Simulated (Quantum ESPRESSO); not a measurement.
# 1T-BiTeI, 2 layers, AA stacking: a series in the field along the normal, part 3 of 4

Aim: how the results for 1T-BiTeI, 2 layers, AA stacking change with the field along the normal.

Quantum ESPRESSO 7.5; plane-wave DFT, PBE, GBRV ultrasoft pseudopotentials.

So far. Step 2 (Relaxing cell and ions of the reference):  The last row is no step: it is a fresh SCF in the final cell with a new plane-wave basis, +0 meV from the row before.

## (5) Band structure, 0 V/Å

Bands along a path place the edges.

Contents of m0.bands.in:

```
&control
  prefix = 'm0.bands'
  outdir = './out'
  pseudo_dir = './pseudo'
  calculation = 'bands'
  tefield = .true.
  dipfield = .true.
/
&system
  ibrav = 0
  nat = 6
  ntyp = 3
  ecutwfc = 40
  ecutrho = 200
  occupations = 'smearing'
  smearing = 'fd'
  degauss = 0.002
  edir = 3
  emaxpos = 0.97
  eopreg = 0.04
  eamp = 0.0
  nbnd = 34
/
&electrons
  conv_thr = 1e-07
  mixing_beta = 0.4
  electron_maxstep = 120
  mixing_mode = 'local-TF'
/
ATOMIC_SPECIES
  I   126.9045  i_pbe_v1.uspp.F.UPF
  Bi  208.9804  bi_pbe_v1.uspp.F.UPF
  Te  127.6000  te_pbe_v1.uspp.F.UPF
CELL_PARAMETERS angstrom
  4.34568528800000 0.00000000000000 0.00000000000000
  -2.17284264400000 3.76347385700000 0.00000000000000
  0.00000000000000 0.00000000000000 26.65129627700000
ATOMIC_POSITIONS crystal
  I   0.666666666700 0.333333333300 0.298248842400
  Bi  0.000000000000 0.000000000000 0.376530079000
  Te  0.333333333300 0.666666666700 0.441368918600
  I   0.666666666700 0.333333333300 0.555996538000
  Bi  0.000000000000 0.000000000000 0.634271507800
  Te  0.333333333300 0.666666666700 0.699005126800
K_POINTS crystal_b
4
  0.0000000000 0.0000000000 0.0000000000 10
  0.5000000000 0.0000000000 0.0000000000 10
  0.3333333333 0.3333333333 0.0000000000 10
  0.0000000000 0.0000000000 0.0000000000 1
```

Command:

```console
$ cp -r out/m0.scf.save out/m0.bands.save
$ cp out/m0.scf.xml out/m0.bands.xml
$ OMP_NUM_THREADS=1 mpirun -n 4 pw.x -nk 4 -in m0.bands.in > m0.bands.out
```

What it wrote:

```text
[banner, memory and clock lines left out]
Program PWSCF v.7.5 starts

          URL

     Presently no symmetry can be used with electric field

     Atomic positions and unit cell read from directory:
     ./out/m0.bands.save/

     G-vector sticks info

     bravais-lattice index     =            0
     lattice parameter (alat)  =       8.2122  a.u.
     unit-cell volume          =    2941.4544 (a.u.)^3
     number of atoms/cell      =            6
     number of atomic types    =            3
     number of electrons       =        56.00
     number of Kohn-Sham states=           34
     kinetic-energy cutoff     =      40.0000  Ry
     charge density cutoff     =     200.0000  Ry
     Exchange-correlation= SLA  PW   PBE  PBE
                           (   1   4   3   4   0   0   0)

     celldm(1)=   8.212155  celldm(2)=   0.000000  celldm(3)=   0.000000
     celldm(4)=   0.000000  celldm(5)=   0.000000  celldm(6)=   0.000000

     crystal axes: (cart. coord. in units of alat)
               a(1) = (   1.000000   0.000000   0.000000 )
               a(2) = (  -0.500000   0.866025   0.000000 )
               a(3) = (   0.000000   0.000000   6.132818 )

     reciprocal axes: (cart. coord. in units 2 pi/alat)
               b(1) = (  1.000000  0.577350 -0.000000 )
               b(2) = (  0.000000  1.154701  0.000000 )
               b(3) = (  0.000000 -0.000000  0.163057 )

     PseudoPot. # 1 for I  read from file:
     ./pseudo/i_pbe_v1.uspp.F.UPF
     Pseudo is Ultrasoft + core correction, Zval =  7.0
     Generated by new atomic code, or converted to UPF format
     Using radial grid of  893 points,  6 beta functions with:
                l(1) =   0
                l(2) =   0
                l(3) =   1
                l(4) =   1
                l(5) =   2
                l(6) =   2
     Q(r) pseudized with  8 coefficients,  rinner =    1.500   1.500   1.500
                                                       1.500   1.500

     PseudoPot. # 2 for Bi read from file:
     ./pseudo/bi_pbe_v1.uspp.F.UPF
     Pseudo is Ultrasoft + core correction, Zval = 15.0
     Generated by new atomic code, or converted to UPF format
     Using radial grid of  899 points,  6 beta functions with:
                l(1) =   0
                l(2) =   0
                l(3) =   1
                l(4) =   1
                l(5) =   2
                l(6) =   2
     Q(r) pseudized with  6 coefficients,  rinner =    1.000   1.000   1.000
                                                       1.000   1.000

     PseudoPot. # 3 for Te read from file:
     ./pseudo/te_pbe_v1.uspp.F.UPF
     Pseudo is Ultrasoft + core correction, Zval =  6.0
     Generated by new atomic code, or converted to UPF format
     Using radial grid of  891 points,  5 beta functions with:
                l(1) =   0
                l(2) =   0
                l(3) =   1
                l(4) =   1
                l(5) =   2
     Q(r) pseudized with  6 coefficients,  rinner =    1.800   1.800   1.800
                                                       1.800   1.800

     atomic species   valence    mass     pseudopotential
     I                 7.00   126.90450     I ( 1.00)
     Bi               15.00   208.98040     Bi( 1.00)
     Te                6.00   127.60000     Te( 1.00)

     No symmetry found

   Cartesian axes

     site n.     atom                  positions (alat units)
         1        I      tau(   1) = (   0.5000000   0.2886751   1.8291058  )
         2        Bi     tau(   2) = (   0.0000000   0.0000000   2.3091904  )
         3        Te     tau(   3) = (  -0.0000000   0.5773503   2.7068352  )
         4        I      tau(   4) = (   0.5000000   0.2886751   3.4098255  )
         5        Bi     tau(   5) = (   0.0000000   0.0000000   3.8898716  )
         6        Te     tau(   6) = (  -0.0000000   0.5773503   4.2868711  )

     number of k points=    31  Fermi-Dirac smearing, width (Ry)=  0.0020
                       cart. coord. in units 2pi/alat
        k(    1) = (   0.0000000   0.0000000   0.0000000), wk =   0.0645161
        k(    2) = (   0.0500000   0.0288675   0.0000000), wk =   0.0645161
        k(    3) = (   0.1000000   0.0577350   0.0000000), wk =   0.0645161
        k(    4) = (   0.1500000   0.0866025   0.0000000), wk =   0.0645161
        k(    5) = (   0.2000000   0.1154701   0.0000000), wk =   0.0645161
        k(    6) = (   0.2500000   0.1443376   0.0000000), wk =   0.0645161
        k(    7) = (   0.3000000   0.1732051   0.0000000), wk =   0.0645161
        k(    8) = (   0.3500000   0.2020726   0.0000000), wk =   0.0645161
        k(    9) = (   0.4000000   0.2309401   0.0000000), wk =   0.0645161
        k(   10) = (   0.4500000   0.2598076   0.0000000), wk =   0.0645161
        k(   11) = (   0.5000000   0.2886751   0.0000000), wk =   0.0645161
        k(   12) = (   0.4833333   0.3175426   0.0000000), wk =   0.0645161
        k(   13) = (   0.4666667   0.3464102   0.0000000), wk =   0.0645161
        k(   14) = (   0.4500000   0.3752777   0.0000000), wk =   0.0645161
        k(   15) = (   0.4333333   0.4041452   0.0000000), wk =   0.0645161
        k(   16) = (   0.4166667   0.4330127   0.0000000), wk =   0.0645161
        k(   17) = (   0.4000000   0.4618802   0.0000000), wk =   0.0645161
        k(   18) = (   0.3833333   0.4907477   0.0000000), wk =   0.0645161
        k(   19) = (   0.3666667   0.5196152   0.0000000), wk =   0.0645161
        k(   20) = (   0.3500000   0.5484828   0.0000000), wk =   0.0645161
        k(   21) = (   0.3333333   0.5773503   0.0000000), wk =   0.0645161
        k(   22) = (   0.3000000   0.5196152   0.0000000), wk =   0.0645161
        k(   23) = (   0.2666667   0.4618802   0.0000000), wk =   0.0645161
        k(   24) = (   0.2333333   0.4041452   0.0000000), wk =   0.0645161
        k(   25) = (   0.2000000   0.3464102   0.0000000), wk =   0.0645161
        k(   26) = (   0.1666667   0.2886751   0.0000000), wk =   0.0645161
        k(   27) = (   0.1333333   0.2309401   0.0000000), wk =   0.0645161
        k(   28) = (   0.1000000   0.1732051   0.0000000), wk =   0.0645161
        k(   29) = (   0.0666667   0.1154701   0.0000000), wk =   0.0645161
        k(   30) = (   0.0333333   0.0577350   0.0000000), wk =   0.0645161
        k(   31) = (   0.0000000   0.0000000   0.0000000), wk =   0.0645161

     Dense  grid:   140537 G-vectors     FFT dimensions: (  40,  40, 240)

     Smooth grid:   100775 G-vectors     FFT dimensions: (  36,  36, 216)

     Check: negative core charge=   -0.000003

     The potential is recalculated from file :
     ./out/m0.bands.save/charge-density

     negative rho (up, down):  8.761E-02 0.000E+00

[...]
-22.7206 -22.7069 -22.7031 -22.6947 -22.6943 -22.3186 -22.3061 -22.3027
   -22.2949 -22.2917 -11.9096 -11.4059 -10.8500 -10.4567  -9.5620  -9.1834
    -4.0977  -3.5971  -2.9206  -2.4726  -2.2832  -2.0316  -1.7850  -1.2662
    -1.0170  -0.9613  -0.4976  -0.4304   2.0481   2.6591   2.7896   2.8941
     3.4201   3.7370

          k = 0.4833 0.3175 0.0000 ( 12588 PWs)   bands (ev):

   -22.7204 -22.7068 -22.7032 -22.6947 -22.6942 -22.3184 -22.3060 -22.3027
   -22.2948 -22.2918 -11.9072 -11.4034 -10.8443 -10.4511  -9.5683  -9.1900
    -4.0913  -3.5909  -2.9314  -2.5063  -2.3016  -2.0565  -1.7751  -1.2267
    -1.0494  -0.9585  -0.5253  -0.4014   2.0882   2.6652   2.7867   2.9198
     3.4039   3.7396

          k = 0.4667 0.3464 0.0000 ( 12592 PWs)   bands (ev):

   -22.7200 -22.7066 -22.7035 -22.6950 -22.6943 -22.3180 -22.3057 -22.3030
   -22.2949 -22.2921 -11.9000 -11.3960 -10.8274 -10.4343  -9.5871  -9.2097
    -4.0722  -3.5723  -2.9678  -2.5838  -2.3667  -2.1105  -1.7490  -1.1758
    -1.0864  -0.9517  -0.5886  -0.3428   2.1974   2.6748   2.7903   2.9916
     3.3636   3.7473

          k = 0.4500 0.3753 0.0000 ( 12572 PWs)   bands (ev):

   -22.7192 -22.7062 -22.7039 -22.6954 -22.6944 -22.3174 -22.3053 -22.3034
   -22.2950 -22.2925 -11.8887 -11.3842 -10.7994 -10.4064  -9.6184  -9.2423
    -4.0410  -3.5420  -3.0377  -2.6724  -2.4644  -2.1823  -1.7134  -1.2459
    -1.0285  -0.9408  -0.6393  -0.2924   2.3489   2.6691   2.8187   3.1019
     3.3217   3.7594

          k = 0.4333 0.4041 0.0000 ( 12586 PWs)   bands (ev):

   -22.7184 -22.7057 -22.7046 -22.6959 -22.6945 -22.3166 -22.3048 -22.3039
   -22.2952 -22.2931 -11.8738 -11.3687 -10.7607 -10.3677  -9.6619  -9.2877
    -3.9983  -3.5009  -3.1380  -2.7616  -2.5656  -2.2733  -1.6749  -1.3379
    -1.0249  -0.9098  -0.6340  -0.2671   2.5098   2.6405   2.8748   3.2382
     3.3067   3.7752

          k = 0.4167 0.4330 0.0000 ( 12574 PWs)   bands (ev):

   -22.7173 -22.7055 -22.7049 -22.6965 -22.6947 -22.3156 -22.3049 -22.3037
   -22.2954 -22.2938 -11.8565 -11.3507 -10.7118 -10.3187  -9.7171  -9.3451
    -3.9459  -3.4513  -3.2507  -2.8534  -2.6650  -2.3708  -1.6398  -1.4336
    -1.0450  -0.8744  -0.6085  -0.2616   2.5707   2.6811   2.9433   3.3321
     3.3861   3.7942

          k = 0.4000 0.4619 0.0000 ( 12568 PWs)   bands (ev):

   -22.7162 -22.7062 -22.7042 -22.6973 -22.6949 -22.3146 -22.3056 -22.3028
   -22.2956 -22.2946 -11.8381 -11.3316 -10.6541 -10.2602  -9.7826  -9.4131
    -3.8872  -3.3990  -3.3531  -2.9414  -2.7747  -2.4603  -1.6238  -1.5080
    -1.0436  -0.8427  -0.6200  -0.2601   2.5181   2.8042   3.0159   3.3768
     3.5308   3.8179

          k = 0.3833 0.4907 0.0000 ( 12562 PWs)   bands (ev):

   -22.7151 -22.7071 -22.7033 -22.6980 -22.6951 -22.3136 -22.3064 -22.3017
   -22.2959 -22.2954 -11.8202 -11.3130 -10.5895 -10.1941  -9.8555  -9.4892
    -3.8294  -3.4356  -3.3427  -3.0223  -2.8836  -2.5448  -1.6514  -1.5186
    -1.0197  -0.8187  -0.6736  -0.2599   2.4716   2.8914   3.1019   3.4058
     3.6453   3.8550

          k = 0.3667 0.5196 0.0000 ( 12558 PWs)   bands (ev):

   -22.7141 -22.7080 -22.7023 -22.6988 -22.6953 -22.3128 -22.3072 -22.3004
   -22.2963 -22.2962 -11.8047 -11.2968 -10.5230 -10.1246  -9.9301  -9.5681
    -3.7874  -3.4653  -3.3072  -3.1187  -2.9386  -2.6346  -1.6780  -1.5026
    -0.9832  -0.8224  -0.7263  -0.2686   2.4431   2.9399   3.1975   3.4049
     3.7001   3.9130

          k = 0.3500 0.5485 0.0000 ( 12594 PWs)   bands (ev):

   -22.7134 -22.7086 -22.7013 -22.6997 -22.6954 -22.3122 -22.3078 -22.2992
   -22.2972 -22.2965 -11.7937 -11.2854 -10.4654 -10.0626  -9.9939  -9.6372
    -3.7727  -3.4341  -3.2955  -3.2315  -2.9174  -2.7281  -1.6798  -1.4943
    -0.9473  -0.8641  -0.7390  -0.2831   2.4318   2.9630   3.2814   3.3802
     3.7125   3.9637

          k = 0.3333 0.5774 0.0000 ( 12594 PWs)   bands (ev):

   -22.7132 -22.7089 -22.7005 -22.7004 -22.6955 -22.3120 -22.3081 -22.2983
   -22.2979 -22.2967 -11.7896 -11.2811 -10.4399 -10.0340 -10.0219  -9.6687
    -3.7724  -3.3604  -3.3489  -3.2769  -2.8743  -2.7918  -1.6729  -1.4960
    -0.9348  -0.8816  -0.7413  -0.2907   2.4303   2.9695   3.3258   3.3552
     3.7127   3.9817

          k = 0.3000 0.5196 0.0000 ( 12568 PWs)   bands (ev):

   -22.7138 -22.7082 -22.7018 -22.6995 -22.6951 -22.3125 -22.3074 -22.2997
   -22.2981 -22.2953 -11.8106 -11.3033 -10.5383 -10.1401  -9.9093  -9.5465
    -3.7552  -3.5047  -3.2510  -3.1271  -2.9814  -2.6117  -1.7385  -1.4486
    -0.9392  -0.8811  -0.7068  -0.2547   2.4209   2.9492   3.2689   3.3505
     3.7188   3.9256

          k = 0.2667 0.4619 0.0000 ( 12566 PWs)   bands (ev):

   -22.7148 -22.7070 -22.7029 -22.6997 -22.6945 -22.3133 -22.3063 -22.3010
   -22.2990 -22.2938 -11.8828 -11.3799 -10.7204 -10.3224  -9.6758  -9.3057
    -3.7055  -3.5280  -3.1874  -3.0145  -2.8578  -2.3691  -1.8148  -1.4014
    -0.9714  -0.7925  -0.6374  -0.1725   2.3907   2.8767   3.2091   3.2967
     3.7000   3.8110

          k = 0.2333 0.4041 0.0000 ( 12536 PWs)   bands (ev):

   -22.7153 -22.7061 -22.7036 -22.7002 -22.6944 -22.3136 -22.3052 -22.3018
   -22.2999 -22.2934 -12.0094 -11.5148 -10.8985 -10.4904  -9.4062  -9.0322
    -3.6057  -3.4530  -3.0714  -2.9327  -2.5807  -2.1426  -1.7501  -1.4217
    -0.9297  -0.6885  -0.5558  -0.0817   2.3657   2.7612   3.1073   3.2488
     3.6312   3.6959

          k = 0.2000 0.3464 0.0000 ( 12566 PWs)   bands (ev):

   -22.7153 -22.7057 -22.7038 -22.7006 -22.6952 -22.3133 -22.3046 -22.3024
   -22.3007 -22.2942 -12.1764 -11.6917 -11.0543 -10.6306  -9.1329  -8.7554
    -3.4095  -3.3428  -2.8801  -2.7613  -2.3198  -1.9307  -1.5516  -1.3903
    -0.9149  -0.5749  -0.4595   0.0036   2.3300   2.6522   3.0039   3.1194
     3.5480   3.5868

          k = 0.1667 0.2887 0.0000 ( 12556 PWs)   bands (ev):

   -22.7148 -22.7060 -22.7035 -22.7008 -22.6969 -22.3125 -22.3046 -22.3024
   -22.3010 -22.2959 -12.3592 -11.8835 -11.1885 -10.7488  -8.8793  -8.4968
    -3.2060  -3.0939  -2.6314  -2.5011  -2.1025  -1.6987  -1.3410  -1.2526
    -0.8838  -0.4861  -0.3594   0.0854   2.2486   2.5392   2.9098   2.9408
     3.4046   3.4934

          k = 0.1333 0.2309 0.0000 ( 12536 PWs)   bands (ev):

   -22.7140 -22.7070 -22.7027 -22.7008 -22.6987 -22.3114 -22.3051 -22.3020
   -22.3013 -22.2978 -12.5341 -12.0655 -11.3035 -10.8502  -8.6647  -8.2734
    -2.9996  -2.6850  -2.3680  -2.1341  -1.9488  -1.4733  -1.1751  -1.0787
    -0.7271  -0.4612  -0.2465   0.1704   2.1192   2.3847   2.7123   2.8640
     3.1398   3.3793

          k = 0.1000 0.1732 0.0000 ( 12585 PWs)   bands (ev):

   -22.7131 -22.7084 -22.7022 -22.7013 -22.6995 -22.3104 -22.3061 -22.3029
   -22.3009 -22.2989 -12.6838 -12.2203 -11.3983 -10.9348  -8.5009  -8.0966
    -2.7337  -2.2000  -2.0922  -1.8469  -1.6844  -1.3094  -1.0425  -0.8791
    -0.5236  -0.4657  -0.1462   0.2509   1.9663   2.2126   2.5280   2.6878
     2.8436   3.1286

          k = 0.0667 0.1155 0.0000 ( 12599 PWs)   bands (ev):

   -22.7124 -22.7101 -22.7034 -22.7004 -22.6995 -22.3095 -22.3072 -22.3045
   -22.3000 -22.2991 -12.7971 -12.3370 -11.4699 -10.9993  -8.3901  -7.9713
    -2.4763  -1.8118  -1.7504  -1.6491  -1.2595  -1.1315  -0.9396  -0.7200
    -0.5087  -0.3253  -0.1310   0.2862   1.8044   2.0965   2.3285   2.3644
     2.6371   2.7800

          k = 0.0333 0.0577 0.0000 ( 12601 PWs)   bands (ev):

   -22.7119 -22.7113 -22.7042 -22.6996 -22.6994 -22.3089 -22.3082 -22.3054
   -22.2993 -22.2991 -12.8675 -12.4092 -11.5146 -11.0398  -8.3278  -7.8975
    -2.3363  -1.5710  -1.4665  -1.3446  -0.9556  -0.8883  -0.8210  -0.6393
    -0.5226  -0.2623  -0.1888   0.2233   1.6102   1.9852   2.1279   2.1579
     2.4980   2.5510

          k = 0.0000 0.0000 0.0000 ( 12575 PWs)   bands (ev):

   -22.7117 -22.7117 -22.7045 -22.6993 -22.6993 -22.3086 -22.3086 -22.3057
   -22.2990 -22.2990 -12.8913 -12.4337 -11.5298 -11.0537  -8.3079  -7.8732
    -2.3030  -1.4710  -1.2732  -1.2732  -0.8016  -0.8016  -0.7427  -0.6089
    -0.6089  -0.1840  -0.1840   0.0941   1.5085   1.8919   2.0679   2.0679
     2.4895   2.4895

     XML data file, pseudopotentials, collected wavefunctions

                                        0.00s GPU  (     275 calls)
[key lines of the parts left out:]
Dipole field          0.0006 Ry au,
```

It took 72 s on 4 MPI ranks of Arm Neoverse V1, shared host; peak memory 0.59 GiB; 4.8 min of CPU time.

Numbers from this step:

```
valence top, on the run's zero       : 0.2862 eV
conduction bottom, on the run's zero : 1.508 eV
gap by band count                    : 1.222 eV
```

Band numbers count within the set of bands kept for display. Electronic bands along the path, in eV, zero at the highest filled level of the SCF mesh; v1 is the highest filled band, c1 the lowest empty one:

```
  point     v4     v3     v2     v1    c1    c2    c3    c4
      Γ  -0.81  -0.39  -0.39  -0.11  1.30  1.69  1.86  1.86
halfway  -0.93  -0.79  -0.51  -0.26  1.74  2.38  2.47  2.77
      M  -1.22  -1.17  -0.70  -0.63  1.84  2.46  2.59  2.69
halfway  -1.25  -1.08  -0.81  -0.47  2.37  2.48  2.74  3.13
      K  -1.14  -1.09  -0.95  -0.49  2.23  2.77  3.12  3.15
halfway  -1.09  -0.69  -0.56  -0.12  2.04  2.34  2.71  2.74
      Γ  -0.81  -0.39  -0.39  -0.11  1.30  1.69  1.86  1.86
```

Along this path the valence top lies between K and Γ and the conduction bottom at Γ.

## (6) SCF with pw.x, 0.05 V/Å

Contents of m1.scf.in:

```
&control
  prefix = 'm1.scf'
  outdir = './out'
  pseudo_dir = './pseudo'
  calculation = 'scf'
  tprnfor = .true.
  tefield = .true.
  dipfield = .true.
/
&system
  ibrav = 0
  nat = 6
  ntyp = 3
  ecutwfc = 40
  ecutrho = 200
  occupations = 'smearing'
  smearing = 'fd'
  degauss = 0.002
  edir = 3
  emaxpos = 0.97
  eopreg = 0.04
  eamp = 0.00097235
  nbnd = 34
/
&electrons
  conv_thr = 1e-09
  mixing_beta = 0.4
  electron_maxstep = 120
  mixing_mode = 'plain'
  startingpot = 'file'
/
ATOMIC_SPECIES
  I   126.9045  i_pbe_v1.uspp.F.UPF
  Bi  208.9804  bi_pbe_v1.uspp.F.UPF
  Te  127.6000  te_pbe_v1.uspp.F.UPF
CELL_PARAMETERS angstrom
  4.34568528800000 0.00000000000000 0.00000000000000
  -2.17284264400000 3.76347385700000 0.00000000000000
  0.00000000000000 0.00000000000000 26.65129627700000
ATOMIC_POSITIONS crystal
  I   0.666666666700 0.333333333300 0.298248842400
  Bi  0.000000000000 0.000000000000 0.376530079000
  Te  0.333333333300 0.666666666700 0.441368918600
  I   0.666666666700 0.333333333300 0.555996538000
  Bi  0.000000000000 0.000000000000 0.634271507800
  Te  0.333333333300 0.666666666700 0.699005126800
K_POINTS automatic
  6 6 1 0 0 0
```

Command:

```console
$ cp -r out/m0.scf.save out/m1.scf.save
$ OMP_NUM_THREADS=1 mpirun -n 4 pw.x -nk 2 -in m1.scf.in > m1.scf.out
```

What it wrote:

```text
[banner, memory and clock lines left out]
Program PWSCF v.7.5 starts
[...]
number of electrons       =        56.00
     number of Kohn-Sham states=           34
     kinetic-energy cutoff     =      40.0000  Ry
     charge density cutoff     =     200.0000  Ry
[...]
number of k points=    20  Fermi-Dirac smearing, width (Ry)=  0.0020
[...]
Dense  grid:   140537 G-vectors     FFT dimensions: (  40,  40, 240)
[...]
The initial density is read from file :
[...]
negative rho (up, down):  8.761E-02 0.000E+00
[...]
Starting wfcs are   34 randomized atomic wfcs
[...]
negative rho (up, down):  8.767E-02 0.000E+00
[...]
estimated scf accuracy    <       0.01523783 Ry
[...]
negative rho (up, down):  8.763E-02 0.000E+00
[...]
estimated scf accuracy    <       0.38561358 Ry
[...]
negative rho (up, down):  8.762E-02 0.000E+00
[...]
estimated scf accuracy    <       0.00032909 Ry
[...]
negative rho (up, down):  8.762E-02 0.000E+00
[...]
estimated scf accuracy    <       0.00016406 Ry
[...]
negative rho (up, down):  8.762E-02 0.000E+00
[...]
estimated scf accuracy    <       0.00009847 Ry
[...]
negative rho (up, down):  8.761E-02 0.000E+00
[...]
estimated scf accuracy    <       0.00001687 Ry
[...]
negative rho (up, down):  8.762E-02 0.000E+00
[...]
estimated scf accuracy    <       0.00000066 Ry
[...]
negative rho (up, down):  8.762E-02 0.000E+00
[...]
estimated scf accuracy    <       0.00000035 Ry
[...]
negative rho (up, down):  8.762E-02 0.000E+00
[...]
estimated scf accuracy    <       0.00000015 Ry
[...]
negative rho (up, down):  8.762E-02 0.000E+00
[...]
estimated scf accuracy    <          4.5E-09 Ry
[...]
negative rho (up, down):  8.762E-02 0.000E+00
[...]
estimated scf accuracy    <          2.1E-09 Ry
[...]
negative rho (up, down):  8.762E-02 0.000E+00
[...]
Computed dipole along edir(3) :
        Dipole                0.2410 Ry au,          0.6125 Debye
        Dipole field          0.0010 Ry au,
        E field amplitude [Ha a.u.]:  9.7235E-04
        Potential amp.       -0.0055 Ry
        Total length         48.3491 bohr
[...]
the Fermi energy is     0.8501 ev
!    total energy              =    -555.00467328 Ry
     estimated scf accuracy    <          2.8E-10 Ry
     smearing contrib. (-TS)   =      -0.00000000 Ry
     internal energy E=F+TS    =    -555.00467328 Ry
[...]
one-electron contribution =   -1680.17810691 Ry
     hartree contribution      =     855.93148621 Ry
     xc contribution           =    -254.85638856 Ry
     ewald contribution        =     524.09855652 Ry
     electric field correction =      -0.00022055 Ry
     convergence has been achieved in  12 iterations
     negative rho (up, down):  8.762E-02 0.000E+00
[...]
Total force =     0.006200     Total SCF correction =     0.000040
[...]
```

Wall time 79 s (4 MPI ranks); peak memory 0.87 GiB.

Numbers from this step:

| Item | Value |
| --- | --- |
| free energy | -7551.2233 eV |
| Fermi energy | 0.8501 eV |
| dipole along the normal | 0.1275 e·Å |
| valence top, on the run's zero | 0.1982 eV |
| conduction bottom, on the run's zero | 1.528 eV |
| gap by band count | 1.330 eV |

[end of part 3 of 4]

[Logs are printed without paths, hosts, clocks, repeated set-up lines and the standing remarks that a program may print on its own settings, such as how far it seeks lower states.]

[Hosts, paths, dates, database ids (printed as entryN), source tags and the programs' standing remarks are cut or masked in the printed files.]

[Maps of the electrostatic potential energy from the unnamed code leave out the sawtooth potential of an applied field or a dipole correction, so their vacuum need not be flat; planar profiles and work functions include it.]
